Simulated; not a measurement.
# Scatterers in a linear Au chain, part 4 of 6

Which defect blocks the current most, and in which spin?

DFT PBEsol, plane waves, PAW; relaxation of a chain's period (the session's first sound run).

So far, conductance of the junction (G₀): step 5 (transmission, 13 atoms, spin collinear, start atoms) 0.857. Also absolute moment (μB): step 4 (relaxing the junction, 13 atoms, spin collinear, start atoms) 4.54; step 5 4.57.

## Step 7: Relaxing the junction, 15 atoms, spin none, start network

This step: DFT PBEsol, plane waves, PAW; relaxation of a junction in a chain, ends held.

System of this step: linear Au chain, SS set into the chain. The cell holds 15 atoms: 13 Au and 2 S. Its edges and angles: a = 7.500 Å, b = 7.500 Å, c = 36.934 Å, α = 90.0°, β = 90.0°, γ = 90.0°. Regions: held atoms, 7 atoms (7 Au); free atoms, 8 atoms (6 Au and 2 S). Vacuum lies along a and b. The structure's axis is c.

8 atoms at the defect are free to relax, while 7 stay where the perfect chain has them, so that the ends still repeat as a lead.

Contents of input.yaml:

```yaml
crystal:
  lattice:
    - [7.5, 0.0, 0.0]
    - [0.0, 7.5, 0.0]
    - [0.0, 0.0, 36.9342]
  atoms:
    - { symbol: Au, position: [0.5, 0.5, 0.0] }
    - { symbol: Au, position: [0.5, 0.5, 0.068489368] }
    - { symbol: Au, position: [0.5, 0.5, 0.136978735] }
    - { symbol: Au, position: [0.5, 0.5, 0.205468103] }
    - { symbol: Au, position: [0.5, 0.5, 0.27395747] }
    - { symbol: Au, position: [0.5, 0.5, 0.342446838] }
    - { symbol: Au, position: [0.5, 0.5, 0.410936205] }
    - { symbol: Au, position: [0.5, 0.5, 0.589063795] }
    - { symbol: Au, position: [0.5, 0.5, 0.657553162] }
    - { symbol: Au, position: [0.5, 0.5, 0.72604253] }
    - { symbol: Au, position: [0.5, 0.5, 0.794531897] }
    - { symbol: Au, position: [0.5, 0.5, 0.863021265] }
    - { symbol: Au, position: [0.5, 0.5, 0.931510632] }
    - { symbol: S, position: [0.52, 0.5, 0.472924823] }
    - { symbol: S, position: [0.48, 0.5, 0.527075177] }
kpoints:
  mp_grid: { grid: [1, 1, 2] }
scf:
  occupations: { method: fermi_dirac, width: 0.05 }
hamiltonian:
  xc: pbesol
relax:
  constraints: [{ sites: [0, 1, 2, 3, 10, 11, 12] }]
  f_tol: 0.03
  max_steps: 40
```

On the command line:

```console
dft run input.yaml --threads 4 --pin off --max-ram 8192MiB --backend cpu --events-out ev --progress --plain --runs-dir out
```

Numbers of over 12 decimals in the logs are rounded to 6 here.

What it wrote:

```text
[...]
Crystal: 15 atoms, lattice volume = 2077.549 Å³
Basis set: ecut = 420 eV, 40659 PW (Γ), exchange–correlation on 108×108×500 points (8 copies of the dense FFT grid, shifted against one another)
Bands: 156, of which v1, the nominal top of the filled ones, is band 130 counted from 1 (129 counted from 0)
Symmetry: 4 space group operations
[...]
k-points: 2
[...]
SCF iter   1: F=—  HF=-170836.854462 eV  |F-HF|=—  |Δ(HF+E_count)|=         —  Δρ=8.52e-3  dr2=1.88e1  ethr=1.77e-3  ⟨swp⟩=8.0  Hψ=1416  notcnv=0  defer=6
[...]
SCF iter  12: F=-170836.383666 eV  HF=-170836.383670 eV  |F-HF|=3.31e-6  |Δ(HF+E_count)|=   2.94e-6  Δρ=9.30e-6  dr2=4.11e-6  ethr=8.69e-9  ⟨swp⟩=3.0  Hψ=920  notcnv=0
SCF 1 converged in 12 iterations: F = -170836.383666 eV  dr2 = 4.11e-6
[...]
relax step   1: F+E_penalty+E_count = -170836.38366620 eV  Δ(F+E_penalty+E_count) = +0.000e0 eV  max|allowed force component| = 4.905e-1 eV/Å  Δτ_max = 0.0000 Å  (12 SCF iters, dr2 threshold 2.25e-5 eV, accepted)
[...]
SCF iter   9: F=-170836.603722 eV  HF=-170836.603725 eV  |F-HF|=2.91e-6  |Δ(HF+E_count)|=   1.27e-6  Δρ=9.49e-6  dr2=4.22e-6  ethr=5.81e-9  ⟨swp⟩=4.0  Hψ=970  notcnv=0
SCF 2 converged in 9 iterations: F = -170836.603722 eV  dr2 = 4.22e-6
relax step   2: F+E_penalty+E_count = -170836.60372180 eV  Δ(F+E_penalty+E_count) = -2.201e-1 eV  max|allowed force component| = 6.831e-1 eV/Å  Δτ_max = 0.1239 Å  (9 SCF iters, dr2 threshold 1.50e-5 eV, accepted)
SCF iter   1: F=—  HF=-170837.031852 eV  |F-HF|=—  |Δ(HF+E_count)|=         —  Δρ=4.62e-3  dr2=2.14e-1  ethr=2.49e-3  ⟨swp⟩=5.0  Hψ=666  notcnv=0  defer=33
[...]
SCF iter   8: F=-170836.975414 eV  HF=-170836.975426 eV  |F-HF|=1.18e-5  |Δ(HF+E_count)|=   2.17e-5  Δρ=2.20e-5  dr2=2.83e-5  ethr=1.13e-8  ⟨swp⟩=3.5  Hψ=1150  notcnv=0
SCF 3 converged in 8 iterations: F = -170836.975414 eV  dr2 = 2.83e-5
relax step   3: F+E_penalty+E_count = -170836.97541436 eV  Δ(F+E_penalty+E_count) = -3.717e-1 eV  max|allowed force component| = 1.273e0 eV/Å  Δτ_max = 0.1949 Å  (8 SCF iters, dr2 threshold 2.92e-5 eV, accepted)
[...]
relax step   4: F+E_penalty+E_count = -170837.21108221 eV  Δ(F+E_penalty+E_count) = -2.357e-1 eV  max|allowed force component| = 1.495e0 eV/Å  Δτ_max = 0.1941 Å  (8 SCF iters, dr2 threshold 1.00e-4 eV, accepted)
[...]
relax step   5: F+E_penalty+E_count = -170837.35212615 eV  Δ(F+E_penalty+E_count) = -1.410e-1 eV  max|allowed force component| = 1.059e0 eV/Å  Δτ_max = 0.1564 Å  (7 SCF iters, dr2 threshold 1.00e-4 eV, accepted)
[...]
relax step   6: F+E_penalty+E_count = -170837.44350789 eV  Δ(F+E_penalty+E_count) = -9.138e-2 eV  max|allowed force component| = 2.933e-1 eV/Å  Δτ_max = 0.1972 Å  (8 SCF iters, dr2 threshold 1.00e-4 eV, accepted)
[...]
relax step   7: F+E_penalty+E_count = -170837.45997013 eV  Δ(F+E_penalty+E_count) = -1.646e-2 eV  max|allowed force component| = 4.241e-1 eV/Å  Δτ_max = 0.2000 Å  (9 SCF iters, dr2 threshold 6.60e-6 eV, accepted)
[...]
relax step   8: F+E_penalty+E_count = -170837.49206413 eV  Δ(F+E_penalty+E_count) = -3.209e-2 eV  max|allowed force component| = 7.102e-2 eV/Å  Δτ_max = 0.0674 Å  (8 SCF iters, dr2 threshold 1.38e-5 eV, accepted)
[...]
relax step   9: F+E_penalty+E_count = -170837.49408236 eV  Δ(F+E_penalty+E_count) = -2.018e-3 eV  max|allowed force component| = 3.977e-2 eV/Å  Δτ_max = 0.0356 Å  (11 SCF iters, accepted)
SCF iter   1: F=—  HF=-170837.496973 eV  |F-HF|=—  |Δ(HF+E_count)|=         —  Δρ=3.93e-4  dr2=9.46e-3  ethr=2.96e-5  ⟨swp⟩=4.0  Hψ=560  notcnv=0  defer=38
[...]
SCF iter   9: F=-170837.494526 eV  HF=-170837.494526 eV  |F-HF|=3.39e-8  |Δ(HF+E_count)|=   2.69e-8  Δρ=9.24e-7  dr2=5.27e-8  ethr=3.86e-11  ⟨swp⟩=4.0  Hψ=868  notcnv=0
SCF 10 converged in 9 iterations: F = -170837.494526 eV  dr2 = 5.27e-8
relax step  10: F+E_penalty+E_count = -170837.49452624 eV  Δ(F+E_penalty+E_count) = -4.439e-4 eV  max|allowed force component| = 1.112e-2 eV/Å  Δτ_max = 0.0122 Å  (9 SCF iters, accepted)
SCF converged after 9 iterations
Free energy (F): -170837.494526 eV
[...]
Internal energy: -170837.296271 eV  (E = F + TS)
E sigma→0 (E₀):  -170837.395399 eV
Entropy (-TS):   -0.198255 eV (-13.217 meV/atom)
Fermi energy:    -3.402815 eV
[...]
--- Forces (eV/Å), atoms counted from 1 ---
  atom   1  Au     0.00000000     0.00000000     0.00000000
  atom   2  Au     0.03235101     0.00000000     0.00783650
  atom   3  Au     0.04983886     0.00000000    -0.05870684
  atom   4  Au    -0.07509536     0.00000000     1.06090108
  atom   5  Au     0.00429512     0.00000000     0.01111692
  atom   6  Au    -0.00035538     0.00000000     0.00733731
  atom   7  Au    -0.00397143     0.00000000    -0.00302394
  atom   8  Au     0.00397143     0.00000000     0.00302394
  atom   9  Au     0.00035538     0.00000000    -0.00733731
  atom  10  Au    -0.00429512     0.00000000    -0.01111692
  atom  11  Au     0.07509536     0.00000000    -1.06090108
  atom  12  Au    -0.04983886     0.00000000     0.05870684
  atom  13  Au    -0.03235101     0.00000000    -0.00783650
  atom  14  S      0.00339941     0.00000000     0.00010643
  atom  15  S     -0.00339941     0.00000000    -0.00010643
  max |Σ_I F_I| component: 2.60e-17 eV/Å
--- Relaxed structure (10 steps of the walk, 10 accepted, 0 SCFs on fresh bases) ---
  F+E_penalty+E_count = -170837.49452624 eV   max|allowed force component| = 1.112e-2 eV/Å
  atoms:
    - { symbol: Au, position: [0.5, 0.5, 0.0] }
    - { symbol: Au, position: [0.5, 0.5, 0.068489368] }
    - { symbol: Au, position: [0.5, 0.5, 0.136978735] }
    - { symbol: Au, position: [0.5, 0.5, 0.205468103] }
    - { symbol: Au, position: [0.543105, 0.5, 0.277587] }
    - { symbol: Au, position: [0.463520, 0.5, 0.349592] }
    - { symbol: Au, position: [0.514606, 0.5, 0.419782] }
    - { symbol: Au, position: [0.485394, 0.5, 0.580218] }
    - { symbol: Au, position: [0.536480, 0.5, 0.650408] }
    - { symbol: Au, position: [0.456895, 0.5, 0.722413] }
    - { symbol: Au, position: [0.5, 0.5, 0.794531897] }
    - { symbol: Au, position: [0.5, 0.5, 0.863021265] }
    - { symbol: Au, position: [0.5, 0.5, 0.931510632] }
    - { symbol: S, position: [0.588961, 0.5, 0.479958] }
    - { symbol: S, position: [0.411039, 0.5, 0.520042] }
```

It took 82 s on 4 threads of Arm Neoverse V2, shared host; peak memory 2.9 GiB.

This run has no spin polarisation although its electron count is odd.

Relaxation path:

| step | energy less that of the first step (eV) | largest force component (eV/Å) |
| --- | --- | --- |
| 1 | 0.0000 | 0.4905 |
| 2 | -0.2201 | 0.6831 |
| 3 | -0.5917 | 1.2732 |
| 4 | -0.8274 | 1.4946 |
| 5 | -0.9685 | 1.0594 |
| 6 | -1.0598 | 0.2933 |
| 7 | -1.0763 | 0.4241 |
| 8 | -1.1084 | 0.0710 |
| 9 | -1.1104 | 0.0398 |
| 10 | -1.1109 | 0.0111 |

Forces are held to the 4 operations that the run works with; a distortion that breaks them can't arise in this run.

The atoms that moved most (Å):

| atom | dx | dy | dz | length |
| --- | --- | --- | --- | --- |
| S14 | 0.517 | 0.000 | 0.260 | 0.579 |
| S15 | -0.517 | 0.000 | -0.260 | 0.579 |
| Au9 | 0.274 | 0.000 | -0.264 | 0.380 |
| Au6 | -0.274 | 0.000 | 0.264 | 0.380 |
| Au10 | -0.323 | 0.000 | -0.134 | 0.350 |
| Au5 | 0.323 | 0.000 | 0.134 | 0.350 |
| Au8 | -0.110 | 0.000 | -0.327 | 0.345 |
| Au7 | 0.110 | 0.000 | 0.327 | 0.345 |

The relaxed structure:

```cif
data_structure
_symmetry_space_group_name_H-M 'P 1'
_symmetry_Int_Tables_number 1
_cell_length_a 7.5000
_cell_length_b 7.5000
_cell_length_c 36.9342
_cell_angle_alpha 90.000
_cell_angle_beta 90.000
_cell_angle_gamma 90.000
_cell_volume 2077.55
loop_
_atom_site_label
_atom_site_type_symbol
_atom_site_fract_x
_atom_site_fract_y
_atom_site_fract_z
_atom_site_occupancy
Au1 Au 0.50000 0.50000 0.00000 1
Au2 Au 0.50000 0.50000 0.06849 1
Au3 Au 0.50000 0.50000 0.13698 1
Au4 Au 0.50000 0.50000 0.20547 1
Au5 Au 0.54311 0.50000 0.27759 1
Au6 Au 0.46352 0.50000 0.34959 1
Au7 Au 0.51461 0.50000 0.41978 1
Au8 Au 0.48539 0.50000 0.58022 1
Au9 Au 0.53648 0.50000 0.65041 1
Au10 Au 0.45689 0.50000 0.72241 1
Au11 Au 0.50000 0.50000 0.79453 1
Au12 Au 0.50000 0.50000 0.86302 1
Au13 Au 0.50000 0.50000 0.93151 1
S14 S 0.58896 0.50000 0.47996 1
S15 S 0.41104 0.50000 0.52004 1
```

Numbers from this step:

```yaml
energy_at_zero_smearing: -170837.3954 eV
```

The largest force component on a free atom ends at 0.011 eV/Å, under the limit of 0.03. The first S ends nearest to S at 1.99 Å and Au at 2.29 Å.

## Step 8: The open system, 15 atoms, spin none, start network

This step: DFT PBEsol, plane waves, PAW; transmission of a junction in a chain.

The transmission is computed for this geometry, without spin, unlike the transmission run before.

Contents of input.yaml:

```yaml
crystal:
  lattice:
    - [7.5, 0.0, 0.0]
    - [0.0, 7.5, 0.0]
    - [0.0, 0.0, 36.9342]
  atoms:
    - { symbol: Au, position: [0.5, 0.5, 0.0] }
    - { symbol: Au, position: [0.5, 0.5, 0.068489368] }
    - { symbol: Au, position: [0.5, 0.5, 0.136978735] }
    - { symbol: Au, position: [0.5, 0.5, 0.205468103] }
    - { symbol: Au, position: [0.5431053317, 0.5, 0.2775868961] }
    - { symbol: Au, position: [0.4635202648, 0.5, 0.3495923271] }
    - { symbol: Au, position: [0.514606, 0.5, 0.4197819885] }
    - { symbol: Au, position: [0.485394, 0.5, 0.5802180115] }
    - { symbol: Au, position: [0.5364797352, 0.5, 0.6504076729] }
    - { symbol: Au, position: [0.4568946683, 0.5, 0.7224131039] }
    - { symbol: Au, position: [0.5, 0.5, 0.794531897] }
    - { symbol: Au, position: [0.5, 0.5, 0.863021265] }
    - { symbol: Au, position: [0.5, 0.5, 0.931510632] }
    - { symbol: S, position: [0.5889613095, 0.5, 0.4799576653] }
    - { symbol: S, position: [0.4110386905, 0.5, 0.5200423347] }
kpoints:
  mp_grid: { grid: [1, 1, 4] }
scf:
  occupations: { method: fermi_dirac, width: 0.05 }
hamiltonian:
  xc: pbesol
output:
  transmission:
    e_range: [-2, 2]
    de: 0.035
    kmesh: [1, 1]
    reduced_basis: true
    leads: [[12, 0]]
  dos: { projected: true, e_range: [-4, 3] }
  write_potential: true
  write_density: true
  volumetric_format: npy
```

What it wrote:

```text
[...]
Crystal: 15 atoms, lattice volume = 2077.549 Å³
Basis set: ecut = 420 eV, 40659 PW (Γ)
Bands: 156, of which v1, the nominal top of the filled ones, is band 130 counted from 1 (129 counted from 0)
Symmetry: 4 space group operations
[...]
k-points: 3 of 4
[...]
SCF iter   1: F=—  HF=-170837.861868 eV  |F-HF|=—  |Δ(HF+E_count)|=         —  Δρ=6.53e-3  dr2=8.81e0  ethr=1.77e-3  ⟨swp⟩=8.3  Hψ=2157  notcnv=0  defer=9
[...]
SCF iter  16: F=-170837.490946 eV  HF=-170837.490946 eV  |F-HF|=3.77e-8  |Δ(HF+E_count)|=   3.99e-8  Δρ=1.27e-6  dr2=6.85e-8  ethr=3.86e-11  ⟨swp⟩=12.3  Hψ=2045  notcnv=0
SCF 1 converged in 16 iterations: F = -170837.490946 eV  dr2 = 6.85e-8
[...]
transmission: 47 of 282 steps passed
transmission: 94 of 282 steps passed
[...]
transmission: 282 of 282 steps passed
[...]
SCF converged after 16 iterations
Free energy (F): -170837.490946 eV
[...]
Internal energy: -170837.282425 eV  (E = F + TS)
E sigma→0 (E₀):  -170837.386686 eV
Entropy (-TS):   -0.208521 eV (-13.901 meV/atom)
Fermi energy:    -3.415352 eV
[...]
--- Band table (eV) ---
  k-point 0: bands = [... 126 lower, -3.5973, -3.4988, -3.4987, -3.3676, -3.3461, -3.1275, -2.1793, -1.5830, ... 22 higher]
  k-point 1: bands = [... 126 lower, -3.5996, -3.5011, -3.4913, -3.4595, -3.3485, -3.0193, -2.2946, -1.4318, ... 22 higher]
  k-point 2: bands = [... 126 lower, -3.6163, -3.5521, -3.4950, -3.4840, -3.3510, -2.9211, -2.4054, -1.2292, ... 22 higher]
--- Transmission ---
  basis      : 497 plane waves across, 47 finite elements along
  points     : 1, standing for a mesh of 1 x 1
[...]
filled         : 10.9 meV under the level at which it is neutral
    channels       : 3.000000e0 a spin
[...]
junction   : crystal 0 to crystal 0, 0.57 to 34.97 Å
    transmission   : 6.034730e-1 a spin
    error estimate : 9.796237e-5 a spin from the reduction of the transverse basis, at the most 1.410961e-3 at -1.055000 eV
    conductance    : 8.0758e13 S/m² at 300 K (8.1246e13 on every other energy)
[...]
resistance     : 9.3316e-3 Ω µm² beyond half of each lead's own
```

It took 60 s on 4 threads; peak memory 4.1 GiB.

Numbers from this step:

```yaml
energy_at_zero_smearing: -170837.3867 eV
transmission_at_the_energy_nearest_the_fermi_level_one_spin: 0.6035
channels_at_the_energy_nearest_the_fermi_level_one_spin: 3
step_of_the_lead_s_hamiltonian: 28.8 meV
conductance_of_the_junction: 0.5863 G₀
```

Transmission, one spin against energy, zero at the Fermi level:

energy (eV), transmission, one spin and a bar:
```
    -2.00       1.64 #######################
    -1.90       1.76 #########################
    -1.79       1.59 ######################
    -1.69       1.04 ##############
    -1.58       0.55 ######
    -1.48       0.35 ###
    -1.37       0.38 ###
    -1.26       0.77 #########
    -1.23       0.48 #####
    -1.12       1.12 ###############
    -1.05       2.11 ##############################
    -1.02       1.58 ######################
    -0.92       0.46 #####
    -0.84       1.25 #################
    -0.81       0.95 ############
    -0.70       1.08 ##############
    -0.60       0.96 ############
    -0.49       0.87 ###########
    -0.39       0.77 #########
    -0.28       0.66 ########
    -0.18       0.60 #######
    -0.07       0.64 #######
    -0.01       0.60 #######
     0.07       0.51 #####
     0.17       0.42 ####
     0.28       0.35 ###
     0.38       0.29 ##
     0.48       0.25 #
     0.59       0.21 #
     0.69       0.19 
     0.80       0.18 
     0.91       0.17 
     1.01       0.16 
     1.11       0.16 
     1.22       0.17 
     1.36       0.18 
     1.47       0.19 
     1.57       0.21 #
     1.68       0.24 #
     1.78       0.28 ##
     1.89       0.32 ##
     1.99       0.38 ###
```

The open channels of the lead, one spin by energy, zero at the Fermi level:

| energy (eV) | open channels of the lead, one spin |
| --- | --- |
| -2.00 | 3 |
| -1.90 | 3 |
| -1.79 | 3 |
| -1.69 | 3 |
| -1.58 | 3 |
| -1.48 | 5 |
| -1.37 | 5 |
| -1.23 | 5 |
| -1.12 | 6 |
| -1.02 | 6 |
| -0.92 | 6 |
| -0.81 | 4 |
| -0.70 | 4 |
| -0.60 | 4 |
| -0.49 | 4 |
| -0.39 | 4 |
| -0.28 | 4 |
| -0.18 | 4 |
| -0.07 | 3 |
| -0.01 | 3 |
| 0.07 | 1 |
| 0.17 | 1 |
| 0.28 | 1 |
| 0.38 | 1 |
| 0.48 | 1 |
| 0.59 | 1 |
| 0.69 | 1 |
| 0.80 | 1 |
| 0.91 | 1 |
| 1.01 | 1 |
| 1.11 | 1 |
| 1.22 | 1 |
| 1.36 | 1 |
| 1.47 | 1 |
| 1.57 | 1 |
| 1.68 | 1 |
| 1.78 | 1 |
| 1.89 | 1 |
| 1.99 | 1 |

Projected DOS an atom over height of the atomic layer and energy from the Fermi level. Layers: Au Au Au Au Au Au Au S S Au Au Au Au Au Au (hydrogen named only where alone); broadened by a Gaussian of 0.15 eV, since few k-points sample the long cell.

Values in states/eV, 22 rows by 15 columns, each cell a mean:
```
 0.2  0.1  0.0  0.2  0.1  0.0  0.1  0.1  0.1  0.1  0.0  0.1  0.2  0.0  0.1
 0.6  0.2  0.1  0.6  0.3  0.1  0.3  0.2  0.2  0.3  0.1  0.3  0.6  0.1  0.2
 0.2  0.1  0.0  0.2  0.1  0.0  0.1  0.1  0.1  0.1  0.0  0.1  0.2  0.0  0.1
 0.0  0.2  0.1  0.1  0.3  0.1  0.1  0.1  0.1  0.1  0.1  0.3  0.1  0.1  0.2
 0.1  0.6  0.4  0.2  0.7  0.2  0.3  0.5  0.5  0.3  0.2  0.7  0.2  0.4  0.6
 1.3  1.2  1.3  0.8  0.7  0.5  0.5  1.8  1.8  0.5  0.5  0.7  0.8  1.3  1.2
 3.0  2.7  3.3  3.1  1.6  0.9  0.4  1.2  1.2  0.4  0.9  1.6  3.1  3.3  2.7
 1.7  2.1  2.9  3.9  2.6  1.7  0.3  0.4  0.4  0.3  1.7  2.6  3.9  2.9  2.1
 3.2  2.3  2.1  4.3  4.8  3.6  0.6  0.4  0.4  0.6  3.6  4.8  4.3  2.1  2.3
 5.9  5.2  5.5  8.0  7.9  6.4  1.1  0.6  0.6  1.1  6.4  7.9  8.0  5.5  5.2
 7.4  6.8  7.1  6.6  8.6 10.7  2.0  0.7  0.7  2.0 10.7  8.6  6.6  7.1  6.8
 6.0  6.2  6.5  4.1  4.7  6.8  1.9  0.3  0.3  1.9  6.8  4.7  4.1  6.5  6.2
 3.2  4.5  2.8  2.0  2.1  2.5  1.9  0.3  0.3  1.9  2.5  2.1  2.0  2.8  4.5
 1.0  1.8  1.0  1.5  2.6  2.0  6.1  0.4  0.4  6.1  2.0  2.6  1.5  1.0  1.8
 1.3  1.1  1.0  1.5  2.6  1.6 10.4  0.6  0.6 10.4  1.6  2.6  1.5  1.0  1.1
 2.0  0.7  1.5  2.0  1.6  1.3  3.6  0.8  0.8  3.6  1.3  1.6  2.0  1.5  0.7
 0.8  1.6  2.2  1.7  0.9  1.5  1.8  0.8  0.8  1.8  1.5  0.9  1.7  2.2  1.6
 1.9  2.7  2.5  1.2  0.6  0.9  1.9  0.4  0.4  1.9  0.9  0.6  1.2  2.5  2.7
 2.3  2.1  1.3  0.5  0.5  0.8  2.3  0.4  0.4  2.3  0.8  0.5  0.5  1.3  2.1
 0.5  0.5  0.4  0.3  0.5  0.9  2.3  0.5  0.5  2.3  0.9  0.5  0.3  0.4  0.5
 0.3  0.2  0.2  0.3  0.5  0.8  1.0  0.5  0.5  1.0  0.8  0.5  0.3  0.2  0.2
 0.5  0.2  0.2  0.5  0.6  0.8  0.8  0.6  0.6  0.8  0.8  0.6  0.5  0.2  0.2
```
Columns: height of the atomic layer (Å) from 0 to 34.4 (not evenly spaced); rows upwards: energy from the Fermi level (eV) from -3.98 to 1.47.

The conductance is 0.586 G₀, with 3 channels a spin open in the lead. The lead's Hamiltonian steps by 28.8 meV, which the program calls too much for a lead. The largest term of the program's error estimate is 10 %.

(Part 4 of 6 ends here.)

[Logs are printed without paths, hosts, clocks, repeated set-up lines and the standing remarks that a program may print on its own settings, such as how far it seeks lower states.]

[Hosts, paths, dates, database ids (printed as entryN), source tags and the programs' standing remarks are cut or masked in the printed files.]
